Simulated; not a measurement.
# linear Cr chain: one chain at several levels of theory, part 4 of 4

Aim: how far do the period, the moment and the conductance of the linear Cr chain depend on the functional, the datasets and spin-orbit coupling, and at what cost?

DFT PBE, plane waves, PAW; relaxation of a chain's period (the session's first sound run).

So far, conductance of the lead as this run defines it (G₀): step 3 (the wire at its relaxed period, level PBE, k-mesh 1×1×29) 1.95; step 7 (the perfect wire, level PBEsol, k-mesh 1×1×30) 1.96; step 9 (the perfect wire, level LDA, k-mesh 1×1×30) 1.98; step 14 (two-component spinors, moment axis along the chain, PBE spin-orbit) 1.94; step 15 (with spin-orbit coupling, moment axis across the chain, PBE spin-orbit) 1.95.

### Step 16. A repeat with changed settings: output.transmission.reduced_basis = false

This step: DFT PBE, plane waves, PAW; channels and complex bands of a perfect chain; changed: output.transmission.reduced_basis = false.

The atoms of the run on the perfect lead (PBE) are kept and the input is varied, to see whether the result depends on it. The ELF is not written this time.

Input file input.yaml:

```yaml
crystal:
  lattice:
    - [7.5, 0.0, 0.0]
    - [0.0, 7.5, 0.0]
    - [0.0, 0.0, 2.7769400896]
  atoms:
    - { symbol: Cr, position: [0.5, 0.5, 0.0], spin: 4.18 }
magnetization:
  spin_polarized: true
kpoints:
  mp_grid: { grid: [1, 1, 29] }
  band_path: { path: ["Γ", Z], npoints: 60 }
scf:
  occupations: { method: fermi_dirac, width: 0.05 }
hamiltonian:
  xc: pbe
output:
  transmission:
    e_range: [-2, 2]
    de: 0.035
    kmesh: [1, 1]
    reduced_basis: false
    leads: [[0, 0]]
  dos: { projected: true, e_range: [-6, 4] }
  write_potential: true
  write_density: true
  volumetric_format: npy
```

Run with:

```sh
dft run input.yaml --threads 4 --pin off --max-ram 8192MiB --backend cpu --events-out ev --progress --plain --runs-dir out
```

Numbers of over 12 decimals in the logs are rounded to 6 here.

The program printed:

```text
[...]
Crystal: 1 atoms, lattice volume = 156.203 Å³
Basis set: ecut = 420 eV, 3105 PW (Γ)
Bands: 14, of which v1, the nominal top of the filled ones, is band 7 counted from 1 (6 counted from 0)
Symmetry: 16 space group operations
[...]
k-points: 15 of 29
[...]
Starting moments: Σ|m| = 4.18 μB on 1 of 1 site
[...]
SCF iter   8: F=-3374.334595 eV  HF=-3374.334595 eV  |F-HF|=2.33e-10  |Δ(HF+E_count)|=   6.87e-8  Δρ=3.51e-7 (↑3.51e-7 ↓3.15e-7)  dr2=4.02e-10  dr2_m=1.02e-10  M=5.092 μB ∫|m|=5.093 μB  ethr=5.52e-11  ⟨swp⟩=1.8  Hψ=1449  notcnv=0
SCF 1 converged in 8 iterations: F = -3374.334595 eV  dr2 = 4.02e-10
[...]
transmission: 4 of 8 steps passed
transmission: 8 of 8 steps passed
[...]
SCF converged after 8 iterations
Magnetization: 5.0923 μB (9.5461 up, 4.4539 down)
Absolute magnetization: 5.0927 μB (∫|ρ↑−ρ↓|, with the PAW one-centre terms)
[...]
Per-site moments (μB) at R_I (Å): [(4.184440, 1.14548778696)]
Free energy (F): -3374.334595 eV
[...]
Internal energy: -3374.323111 eV  (E = F + TS)
E sigma→0 (E₀):  -3374.328853 eV
Entropy (-TS):   -0.011484 eV (-11.484 meV/atom)
Fermi energy:    -2.012180 eV
[...]
--- Band table (eV; the first three rows and the last of 30) ---
  k-point 0 ↑: bands = [... 3 lower, -45.4776, -5.2694, -3.3412, -2.8972, -2.8869, -1.9358, -1.9358, -0.4584, ... 3 higher]
  k-point 1 ↑: bands = [... 3 lower, -45.4775, -5.2372, -3.3297, -2.8927, -2.8825, -1.9765, -1.9765, -0.4062, ... 3 higher]
  k-point 2 ↑: bands = [... 3 lower, -45.4768, -5.1411, -3.2956, -2.8794, -2.8698, -2.0848, -2.0848, -0.2630, ... 3 higher]
  k-point 14 ↓: bands = [... 3 lower, -41.2828, -0.3105, -0.3105, 1.0544, 1.3053, 1.3496, 1.3608, 4.6119, ... 3 higher]
--- Transmission ---
  basis      : 497 plane waves across, 4 finite elements along
  points     : 1, standing for a mesh of 1 x 1
[...]
crystal 0  : Cr1, at the sites [0, 0], period 2.7769 Å: whole cells are its period
[...]
filled         : 2.1 meV over the level at which it is neutral
    channels       : 3.000000e0 up, 1.000000e0 down
[...]
```

Elapsed: 1.9 min, on 4 threads of Intel Xeon 6975P-C (Granite Rapids), shared host; peak memory 2.8 GiB; 6.5 min of CPU time.

This step gave:

```
energy at zero smearing                        : -3374.3289 eV
total moment                                   : 5.092 μB
absolute moment                                : 5.093 μB
conductance of the lead as this run defines it : 1.950 G₀
```

Open channels of the lead against energy, zero at the Fermi level:

```tsv
energy (eV)	spin up	spin down
-2.000	1	0
-1.790	1	0
-1.615	1	0
-1.405	3	0
-1.195	4	1
-0.985	4	1
-0.810	6	1
-0.600	6	1
-0.390	4	1
-0.215	3	1
-0.005	3	1
0.205	1	1
0.415	1	1
0.590	1	1
0.800	1	1
1.010	1	1
1.185	1	1
1.395	1	1
1.605	3	1
1.815	2	4
```

It took 1.9 min against 16 s for the run it varies, and the conductance is 1.95 G₀ against 1.95 G₀.

The total moment, absolute moment, channels at the energy nearest the Fermi level, spin up and channels at the energy nearest the Fermi level, spin down stay within 0.2 % plus 0.001 of the run it varies.

### Step 17. A varied input

This step: DFT PBE, plane waves, PAW; channels and complex bands of a perfect chain; changed: output.transmission.kpoints = [[0, 0]], output.transmission.kmesh = [4, 4], scf.max_iter = 100.

The input of the run on the perfect lead (PBE) is made doubtful on purpose. The ELF is not written this time.

Changes to input.yaml since step 16:

```diff
@@ -14,2 +14,3 @@
   occupations: { method: fermi_dirac, width: 0.05 }
+  max_iter: 100
 hamiltonian:
@@ -20,5 +21,6 @@
     de: 0.035
-    kmesh: [1, 1]
-    reduced_basis: false
+    kmesh: [4, 4]
+    reduced_basis: true
     leads: [[0, 0]]
+    kpoints: [[0, 0]]
   dos: { projected: true, e_range: [-6, 4] }
```

The program printed:

```text
Error: inconsistent input (output.transmission.kmesh, output.transmission.kpoints): both name the wavevectors across the current: give one
```

It took 0.04 s on 4 threads; peak memory 0.09 GiB.

The input was rejected at the start.

The program's message: “Error: inconsistent input (output.transmission.kmesh, output.transmission.kpoints): both name the wavevectors across the current: give one”

The change that led to it: output.transmission.kpoints = [[0, 0]] and output.transmission.kmesh = [4, 4].

### Step 18. Outcome

| Quantity | Value |
| --- | --- |
| cell length, PBE | 2.777 Å |
| cell length, RPBE | 2.833 Å |
| cell length, PBEsol | 2.732 Å |
| cell length, LDA | 2.682 Å |
| cell length, PBE, NC files | 2.794 Å |
| cell length, PBE, no spin | 1.925 Å |
| conductance, PBE | 1.95 G₀ |
| absolute moment, PBE | 5.09 μB |
| conductance, RPBE | 1.92 G₀ |
| absolute moment, RPBE | 5.11 μB |
| conductance, PBEsol | 1.96 G₀ |
| absolute moment, PBEsol | 5.12 μB |
| conductance, LDA | 1.98 G₀ |
| absolute moment, LDA | 5.03 μB |
| conductance, with spin-orbit coupling, moment along the chain | 1.94 G₀ |
| absolute moment, with spin-orbit coupling, moment along the chain | 5.09 μB |
| conductance, with spin-orbit coupling, moment across the chain | 1.95 G₀ |
| absolute moment, with spin-orbit coupling, moment across the chain | 5.09 μB |

In words: Under PBE the cell's length is 2.78 Å, the absolute moment is 5.09 μB a cell, and it is a metal with 3 spin-up and 1 spin-down channels next to the Fermi level, 1.95 G₀ at 300 K (1.92 to 1.98 over the functionals). The cell's length spans 5.6 % over the functionals, shortest under LDA and longest under RPBE. A perfect wire passes every open channel, so the conductance counts half a G₀ for each forward-moving state at the Fermi level, spin by spin; the value here is no such multiple, since a band edge lies within the thermal window. With spin-orbit coupling the conductance is 1.94 G₀ for the moment along the chain and 1.95 G₀ across it, and the two directions differ by under 1 meV a cell, too little to trust without a test of mesh and smearing. Spin polarisation changes the energy by -0.784 eV a cell and the cell's length by 44.3 %. Transport is coherent and elastic here: the atoms are frozen, so scattering by vibrations plays no part. No search over magnetic orders was made; another may lie lower. For the perfect chain only parallel moments were started; its antiparallel and spiral orders were not tested. Conductances of a perfect chain off the multiples of half a G0 come from band edges within the thermal window; the square box also splits pairs of bands that an isolated chain keeps degenerate, which moves such edges. The lead's cell of one atom keeps the chain straight and evenly spaced; a zigzag or dimerised form may lie lower.

[Logs are printed without paths, hosts, clocks, repeated set-up lines and the standing remarks that a program may print on its own settings, such as how far it seeks lower states.]

[Hosts, paths, dates, database ids (printed as entryN), source tags and the programs' standing remarks are cut or masked in the printed files.]
